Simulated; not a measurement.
# Simulated STM of Ag(111)-(2x1)-S, hcp site, part 3 of 3

What would an STM show on Ag(111)-(2x1)-S, hcp site at several biases?

Plane-wave DFT, PBE-D3(BJ), built-in PAW (the session's first sound run).

So far, work function, upper face (eV): step 2 (relaxation) 5.89; step 3 (band densities for the images) 5.85.

**4. Another functional: hamiltonian.xc = "rpbe"**

This step: plane-wave DFT, RPBE, built-in PAW; Tersoff-Hamann images, but for the change named below.

The geometry is kept and the functional is RPBE; other changes against the main runs: but for the change named below files and no dispersion term, which doesn't act on the electrons.

Input file input.yaml:

```yaml
crystal:
  lattice:
    - [5.7841334701, 0.0, 0.0]
    - [1.4460333675, 2.504603262, 0.0]
    - [0.0, 0.0, 26.0107386103]
  atoms:
    - { symbol: Ag, position: [0.0, 0.0, 0.3267881058] }
    - { symbol: Ag, position: [0.5, 0.0, 0.3267881058] }
    - { symbol: Ag, position: [0.16666667, 0.33333333, 0.4175722483] }
    - { symbol: Ag, position: [0.66666667, 0.33333333, 0.4175722483] }
    - { symbol: Ag, position: [0.3351025153, 0.665324384, 0.5075637848] }
    - { symbol: Ag, position: [0.8337254847, 0.6668611233, 0.5078999429] }
    - { symbol: Ag, position: [-0.0069215811, 0.0068203352, 0.5980685045] }
    - { symbol: Ag, position: [0.5106686064, -0.0106566777, 0.5991519058] }
    - { symbol: S, position: [0.3092480495, 0.6905237068, 0.669956054] }
kpoints:
  mp_grid: { grid: [12, 24, 1] }
hamiltonian:
  xc: rpbe
scf:
  occupations: { method: fermi_dirac, width: 0.05 }
  convergence: { dr2_threshold: 1.0e-09 }
  n_extra_bands: 20
efield:
  axis: 3
  dipole_correction: true
  ramp_position: 0.97
  ramp_width: 0.06
output:
  band_densities: [{ e_range: [-0.7, 0] }, { e_range: [0, 0.7] }]
  write_potential: true
  write_density: true
  volumetric_format: npy
```

Launch:

```bash
$ dft run input.yaml --threads 4 --pin off --max-ram 6144MiB --backend cpu --events-out ev --progress --plain --runs-dir out
```

Numbers of over 12 decimals in the logs are rounded to 6 here.

What it wrote:

```text
[...]
Crystal: 9 atoms, lattice volume = 376.817 Å³
Basis set: ecut = 420 eV, 7391 PW (Γ)
Bands: 99, of which v1, the nominal top of the filled ones, is band 79 counted from 1 (78 counted from 0)
Symmetry: 1 space group operations
[...]
k-points: 146 of 288 (time reversal used)
[...]
SCF iter   1: F=—  HF=-61692.521466 eV  |F-HF|=—  |Δ(HF+E_count)|=         —  Δρ=4.19e-3  dr2=3.36e-1  ethr=1.77e-3  p=-0.135 e·Å  D=-6.48e-2 V/Å  ΔV_dip=1.69 eV  dr2_dipole=1.29e-1  V_vac-E_F(+/−)=5.80/4.11 eV  ⟨swp⟩=7.1  Hψ=61505  notcnv=0  defer=1231
[...]
SCF iter  11: F=-61692.509579 eV  HF=-61692.509579 eV  |F-HF|=8.73e-11  |Δ(HF+E_count)|=  3.57e-10  Δρ=1.26e-7  dr2=1.00e-10  ethr=1.00e-12  p=-0.123 e·Å  D=-5.90e-2 V/Å  ΔV_dip=1.53 eV  dr2_dipole=1.81e-13  V_vac-E_F(+/−)=5.77/4.24 eV  ⟨swp⟩=2.1  Hψ=26727  notcnv=0
SCF 1 converged in 11 iterations: F = -61692.509579 eV  dr2 = 1.00e-10
[...]
SCF converged after 11 iterations
Free energy (F): -61692.509579 eV
[...]
Internal energy: -61692.487241 eV  (E = F + TS)
E sigma→0 (E₀):  -61692.498410 eV
Entropy (-TS):   -0.022338 eV (-2.482 meV/atom)
Fermi energy:    3.720875 eV
Dipole field:    D = -0.058957 V/Å  (p = -0.122774 e·Å, saw-weighted, corrected)
Work function:   Φ+ = 5.7686 eV   Φ− = 4.2350 eV
[...]
--- Band table (eV; the first three rows and the last of 146) ---
  k-point 0: bands = [... 75 lower, 0.9580, 1.6254, 2.1214, 3.2894, 3.8524, 4.5017, 4.9103, 5.2593, ... 16 higher]
  k-point 1: bands = [... 75 lower, 0.9093, 1.7245, 2.1119, 3.3630, 3.8074, 4.4463, 4.9864, 5.3638, ... 16 higher]
  k-point 2: bands = [... 75 lower, 0.8438, 1.9630, 2.0973, 3.5006, 3.7793, 4.4249, 4.9426, 5.2467, ... 16 higher]
  k-point 145: bands = [... 75 lower, 3.1547, 3.3774, 3.5915, 4.2886, 4.7361, 5.8659, 6.4726, 7.9853, ... 16 higher]
--- Band densities, each state counted as filled ---
  window                                       electrons  max residual (eV)  cut levels
  e_range: [-0.7, 0]                            1.847222             2.9e-6           0
  e_range: [0, 0.7]                             2.055556             2.0e-4           0
```

The job ended after 3.2 min (4 threads of Arm Neoverse V2, shared host; peak memory 5 GiB).

This step gave:

```yaml
energy_at_zero_smearing: -61692.4984 eV
work_function_upper_face: 5.769 eV
work_function_lower_face: 4.235 eV
dipole_along_the_normal: -0.1228 e·Å
decay_constant_at_minus_0p7_v: 1.414 Å⁻¹
decay_constant_at_plus_0p7_v: 1.317 Å⁻¹
step_between_the_vacuum_levels: 1.534 eV
```

The work function comes to 5.77 eV, -0.08 eV from the first level.

**5. Another functional: hamiltonian.xc = "lda"**

This step: plane-wave DFT, LDA, built-in PAW; Tersoff-Hamann images, but for the change named below.

The geometry is kept and the functional is LDA; other changes against the main runs: but for the change named below files and no dispersion term, which doesn't act on the electrons.

Changes to input.yaml since step 4:

```diff
@@ -18,3 +18,3 @@
 hamiltonian:
-  xc: rpbe
+  xc: lda
 scf:
```

What it wrote:

```text
[...]
Crystal: 9 atoms, lattice volume = 376.817 Å³
Basis set: ecut = 420 eV, 7391 PW (Γ)
Bands: 99, of which v1, the nominal top of the filled ones, is band 79 counted from 1 (78 counted from 0)
Symmetry: 1 space group operations
[...]
k-points: 146 of 288 (time reversal used)
[...]
SCF iter   1: F=—  HF=-60532.794093 eV  |F-HF|=—  |Δ(HF+E_count)|=         —  Δρ=8.92e-3  dr2=1.57e0  ethr=1.77e-3  p=-0.135 e·Å  D=-6.48e-2 V/Å  ΔV_dip=1.69 eV  dr2_dipole=7.34e-1  V_vac-E_F(+/−)=6.25/4.57 eV  ⟨swp⟩=7.6  Hψ=62765  notcnv=0  defer=1220
[...]
SCF iter  10: F=-60532.687222 eV  HF=-60532.687222 eV  |F-HF|=2.04e-10  |Δ(HF+E_count)|=   2.84e-9  Δρ=4.86e-7  dr2=6.06e-10  ethr=1.00e-12  p=-0.096 e·Å  D=-4.63e-2 V/Å  ΔV_dip=1.20 eV  dr2_dipole=1.44e-11  V_vac-E_F(+/−)=6.06/4.85 eV  ⟨swp⟩=16.0  Hψ=68218  notcnv=0
SCF 1 converged in 10 iterations: F = -60532.687222 eV  dr2 = 6.06e-10
[...]
SCF converged after 10 iterations
Free energy (F): -60532.687222 eV
[...]
Internal energy: -60532.664268 eV  (E = F + TS)
E sigma→0 (E₀):  -60532.675745 eV
Entropy (-TS):   -0.022954 eV (-2.550 meV/atom)
Fermi energy:    3.224054 eV
Dipole field:    D = -0.046292 V/Å  (p = -0.096399 e·Å, saw-weighted, corrected)
Work function:   Φ+ = 6.0583 eV   Φ− = 4.8542 eV
[...]
--- Band table (eV; the first three rows and the last of 146) ---
  k-point 0: bands = [... 75 lower, 0.6051, 1.1436, 1.6846, 2.7713, 3.3389, 3.9500, 4.3638, 4.7234, ... 16 higher]
  k-point 1: bands = [... 75 lower, 0.5541, 1.2464, 1.6730, 2.8460, 3.3038, 3.9007, 4.4294, 4.8719, ... 16 higher]
  k-point 2: bands = [... 75 lower, 0.4694, 1.4896, 1.6545, 2.9885, 3.2849, 3.8957, 4.4409, 4.6951, ... 16 higher]
  k-point 145: bands = [... 75 lower, 2.7211, 2.8936, 3.1201, 3.7739, 4.2396, 5.3260, 5.9480, 7.4316, ... 16 higher]
--- Band densities, each state counted as filled ---
  window                                       electrons  max residual (eV)  cut levels
  e_range: [-0.7, 0]                            1.916667             3.1e-6           0
  e_range: [0, 0.7]                             2.097222             4.3e-4           0
```

The job ended after 3.2 min (4 threads; peak memory 5 GiB).

This step gave:

```yaml
energy_at_zero_smearing: -60532.6757 eV
work_function_upper_face: 6.058 eV
work_function_lower_face: 4.854 eV
dipole_along_the_normal: -0.09640 e·Å
decay_constant_at_minus_0p7_v: 1.453 Å⁻¹
decay_constant_at_plus_0p7_v: 1.355 Å⁻¹
step_between_the_vacuum_levels: 1.204 eV
```

The work function comes to 6.06 eV, +0.21 eV from the first level.

**6. The same run with other settings**

This step: plane-wave DFT, PBE-D3(BJ), built-in PAW; Tersoff-Hamann images.

A run with a changed input: it repeats the earlier run that gave the images with kpoints.mp_grid.grid from [12, 24, 1] to [3, 6, 1]; its output block differs too.

Changes to input.yaml since step 5:

```diff
@@ -16,5 +16,6 @@
 kpoints:
-  mp_grid: { grid: [12, 24, 1] }
+  mp_grid: { grid: [3, 6, 1] }
 hamiltonian:
-  xc: lda
+  xc: pbe
+  dispersion: d3bj
 scf:
```

What it wrote:

```text
[...]
Crystal: 9 atoms, lattice volume = 376.817 Å³
Basis set: ecut = 420 eV, 7391 PW (Γ)
Bands: 99, of which v1, the nominal top of the filled ones, is band 79 counted from 1 (78 counted from 0)
Symmetry: 1 space group operations
[...]
k-points: 10 of 18 (time reversal used)
[...]
SCF iter   1: F=—  HF=-61628.834374 eV  |F-HF|=—  |Δ(HF+E_count)|=         —  Δρ=6.06e-3  dr2=2.66e0  ethr=1.77e-3  p=-0.135 e·Å  D=-6.48e-2 V/Å  ΔV_dip=1.69 eV  dr2_dipole=1.05e0  V_vac-E_F(+/−)=5.73/4.05 eV  ⟨swp⟩=7.4  Hψ=4258  notcnv=0  defer=72
[...]
SCF iter  13: F=-61628.770171 eV  HF=-61628.770171 eV  |F-HF|=2.18e-11  |Δ(HF+E_count)|=  7.20e-10  Δρ=3.75e-7  dr2=5.16e-10  ethr=1.00e-12  p=-0.114 e·Å  D=-5.47e-2 V/Å  ΔV_dip=1.42 eV  dr2_dipole=1.89e-11  V_vac-E_F(+/−)=5.68/4.26 eV  ⟨swp⟩=16.0  Hψ=5075  notcnv=0
SCF 1 converged in 13 iterations: F = -61628.770171 eV  dr2 = 5.16e-10
[...]
SCF converged after 13 iterations
Free energy (F): -61628.770171 eV
[...]
Internal energy: -61628.736647 eV  (E = F + TS)
E sigma→0 (E₀):  -61628.753409 eV
Entropy (-TS):   -0.033524 eV (-3.725 meV/atom)
Fermi energy:    3.709434 eV
Dipole field:    D = -0.054725 V/Å  (p = -0.113960 e·Å, saw-weighted, corrected)
Work function:   Φ+ = 5.6826 eV   Φ− = 4.2591 eV
[...]
--- Band table (eV; the first three rows and the last of 10) ---
  k-point 0: bands = [... 75 lower, 0.9152, 1.5119, 1.9996, 3.1539, 3.7895, 4.3856, 4.8165, 5.1746, ... 16 higher]
  k-point 1: bands = [... 75 lower, 1.1951, 1.9931, 2.4938, 3.4333, 3.6967, 4.1248, 4.6312, 5.6900, ... 16 higher]
  k-point 2: bands = [... 75 lower, 1.6004, 2.2723, 2.6014, 3.4687, 4.0701, 4.5655, 5.8581, 6.6383, ... 16 higher]
  k-point 9: bands = [... 75 lower, 0.8397, 0.9182, 1.6315, 2.1748, 3.3576, 3.7830, 4.0404, 5.7092, ... 16 higher]
--- Band densities, each state counted as filled ---
  window                                       electrons  max residual (eV)  cut levels
  e_range: [-0.7, 0]                            2.333333             2.7e-6           0
  e_range: [0, 0.7]                             2.444444             1.3e-5           0
```

Elapsed: 14 s, on 4 threads; peak memory 1.1 GiB.

```
                      quantity  this run  earlier run  difference
work function, upper face (eV)     5.683        5.849       -0.17
work function, lower face (eV)     4.259        4.433       -0.17
 dipole along the normal (e·Å)   -0.1140      -0.1134     -5.6e-4
decay constant at -0.7 V (Å⁻¹)     1.337        1.427      -0.090
decay constant at +0.7 V (Å⁻¹)     1.359        1.328       0.032
```

What moves beyond 0.01 in its unit (for the dipole 0.5 % and 5e-5 e·Å): work function, lower face (-0.174 eV), work function, upper face (-0.167 eV), decay constant at -0.7 V (-0.0896 Å⁻¹) and decay constant at +0.7 V (+0.0315 Å⁻¹).

The change shows in the results, which are not taken further.

**7. The same run with other settings**

Another changed input: it repeats the earlier run that gave the images with scf.mixing.algorithm to broyden, scf.mixing.beta to 0.1, scf.mixing.ndim to 16 and scf.eigensolver.kind to davidson; its output block differs too.

Changes to input.yaml since step 6:

```diff
@@ -16,3 +16,3 @@
 kpoints:
-  mp_grid: { grid: [3, 6, 1] }
+  mp_grid: { grid: [12, 24, 1] }
 hamiltonian:
@@ -24,2 +24,4 @@
   n_extra_bands: 20
+  mixing: { algorithm: broyden, beta: 0.1, ndim: 16 }
+  eigensolver: { kind: davidson }
 efield:
```

What it wrote:

```text
[...]
Crystal: 9 atoms, lattice volume = 376.817 Å³
Basis set: ecut = 420 eV, 7391 PW (Γ)
Bands: 99, of which v1, the nominal top of the filled ones, is band 79 counted from 1 (78 counted from 0)
Symmetry: 1 space group operations
[...]
k-points: 146 of 288 (time reversal used)
[...]
SCF iter   1: F=—  HF=-61629.105510 eV  |F-HF|=—  |Δ(HF+E_count)|=         —  Δρ=2.54e-3  dr2=4.66e-1  ethr=1.77e-3  p=-0.135 e·Å  D=-6.48e-2 V/Å  ΔV_dip=1.69 eV  dr2_dipole=2.41e-1  V_vac-E_F(+/−)=5.92/4.23 eV  ⟨swp⟩=13.3  Hψ=73927  notcnv=0  reapply=47
[...]
SCF iter  17: F=-61629.087069 eV  HF=-61629.087069 eV  |F-HF|=1.38e-10  |Δ(HF+E_count)|=  2.47e-10  Δρ=3.65e-7  dr2=3.55e-10  ethr=3.55e-12 (applied; sched 1.00e-12)  p=-0.113 e·Å  D=-5.45e-2 V/Å  ΔV_dip=1.42 eV  dr2_dipole=1.12e-11  V_vac-E_F(+/−)=5.85/4.43 eV  ⟨swp⟩=2.0  Hψ=26084  notcnv=0
SCF 1 converged in 17 iterations: F = -61629.087069 eV  dr2 = 3.55e-10
[...]
SCF converged after 17 iterations
Stability not checked: this state was not tested for a lower state beside it, because the mixer in use, unlike msr1, does not test its closes by its own steps (another_mixer; see scf.mixing.algorithm and scf.lower_state_search)
Free energy (F): -61629.087069 eV
[...]
Internal energy: -61629.064488 eV  (E = F + TS)
E sigma→0 (E₀):  -61629.075778 eV
Entropy (-TS):   -0.022581 eV (-2.509 meV/atom)
Fermi energy:    3.578820 eV
Dipole field:    D = -0.054453 V/Å  (p = -0.113394 e·Å, saw-weighted, corrected)
Work function:   Φ+ = 5.8494 eV   Φ− = 4.4330 eV
[...]
--- Band table (eV; the first three rows and the last of 146) ---
  k-point 0: bands = [... 75 lower, 0.8656, 1.4880, 1.9978, 3.1355, 3.7027, 4.3384, 4.7504, 5.1061, ... 16 higher]
  k-point 1: bands = [... 75 lower, 0.8161, 1.5882, 1.9876, 3.2099, 3.6616, 4.2859, 4.8221, 5.2226, ... 16 higher]
  k-point 2: bands = [... 75 lower, 0.7370, 1.8283, 1.9716, 3.3513, 3.6362, 4.2708, 4.7978, 5.0833, ... 16 higher]
  k-point 145: bands = [... 75 lower, 3.0330, 3.2410, 3.4587, 4.1429, 4.5954, 5.7111, 6.3220, 7.8245, ... 16 higher]
--- Band densities, each state counted as filled ---
  window                                       electrons  max residual (eV)  cut levels
  e_range: [-0.7, 0]                            1.875000             5.0e-6           0
  e_range: [0, 0.7]                             2.083333             4.2e-4           0
```

It took 5 min on 4 threads; peak memory 4.2 GiB; 20 min of CPU time.

Numbers from this step:

- energy at zero smearing: -61629.0758 eV
- work function, upper face: 5.849 eV
- work function, lower face: 4.433 eV
- dipole along the normal: -0.1134 e·Å
- decay constant at -0.7 V: 1.427 Å⁻¹
- decay constant at +0.7 V: 1.328 Å⁻¹
- step between the vacuum levels: 1.416 eV

```
                      quantity  this run  earlier run  difference
work function, upper face (eV)     5.849        5.849     -5.0e-5
work function, lower face (eV)     4.433        4.433      5.7e-5
 dipole along the normal (e·Å)   -0.1134      -0.1134      8.6e-6
decay constant at -0.7 V (Å⁻¹)     1.427        1.427      1.2e-6
decay constant at +0.7 V (Å⁻¹)     1.328        1.328      9.0e-7
```

Nothing in the table moves by 0.01 in its unit (for the dipole 0.5 % and 5e-5 e·Å). The run took 17 SCF cycles against 10.

**8. Outcome**

```
work function                                                       : 5.85 eV
filled states, sample bias -0.2 V, setpoint the mean density at 4 Å : corrugation 0.68 Å, highest over S
filled states, sample bias -0.7 V, setpoint the mean density at 4 Å : corrugation 0.64 Å, highest over S
filled states, sample bias -1.5 V, setpoint the mean density at 4 Å : corrugation 0.64 Å, highest over S
empty states, sample bias +0.2 V, setpoint the mean density at 4 Å  : corrugation 0.66 Å, highest over S
empty states, sample bias +0.7 V, setpoint the mean density at 4 Å  : corrugation 0.62 Å, highest over S
empty states, sample bias +1.5 V, setpoint the mean density at 4 Å  : corrugation 0.62 Å, highest over S
```

In words: The bright spots lie over S in the filled states and over S in the empty states, with corrugations from 0.62 to 0.68 Å. Between 3 and 5 Å the density falls as exp(−2κz) with κ from 1.29 to 1.47 Å⁻¹, so the current drops by a factor of 13 to 19 per ångström. The Tersoff-Hamann model takes an s-wave tip and leaves out forces between tip and sample. Images nearer than 3 Å are at the edge of what it can describe. The in-plane cell was held at the value typed in, not relaxed. Spin-orbit coupling is left out, which matters for the bands of elements this heavy.

[Logs are printed without paths, hosts, clocks, repeated set-up lines and the standing remarks that a program may print on its own settings, such as how far it seeks lower states.]

[Hosts, paths, dates, database ids (printed as entryN), source tags and the programs' standing remarks are cut or masked in the printed files.]
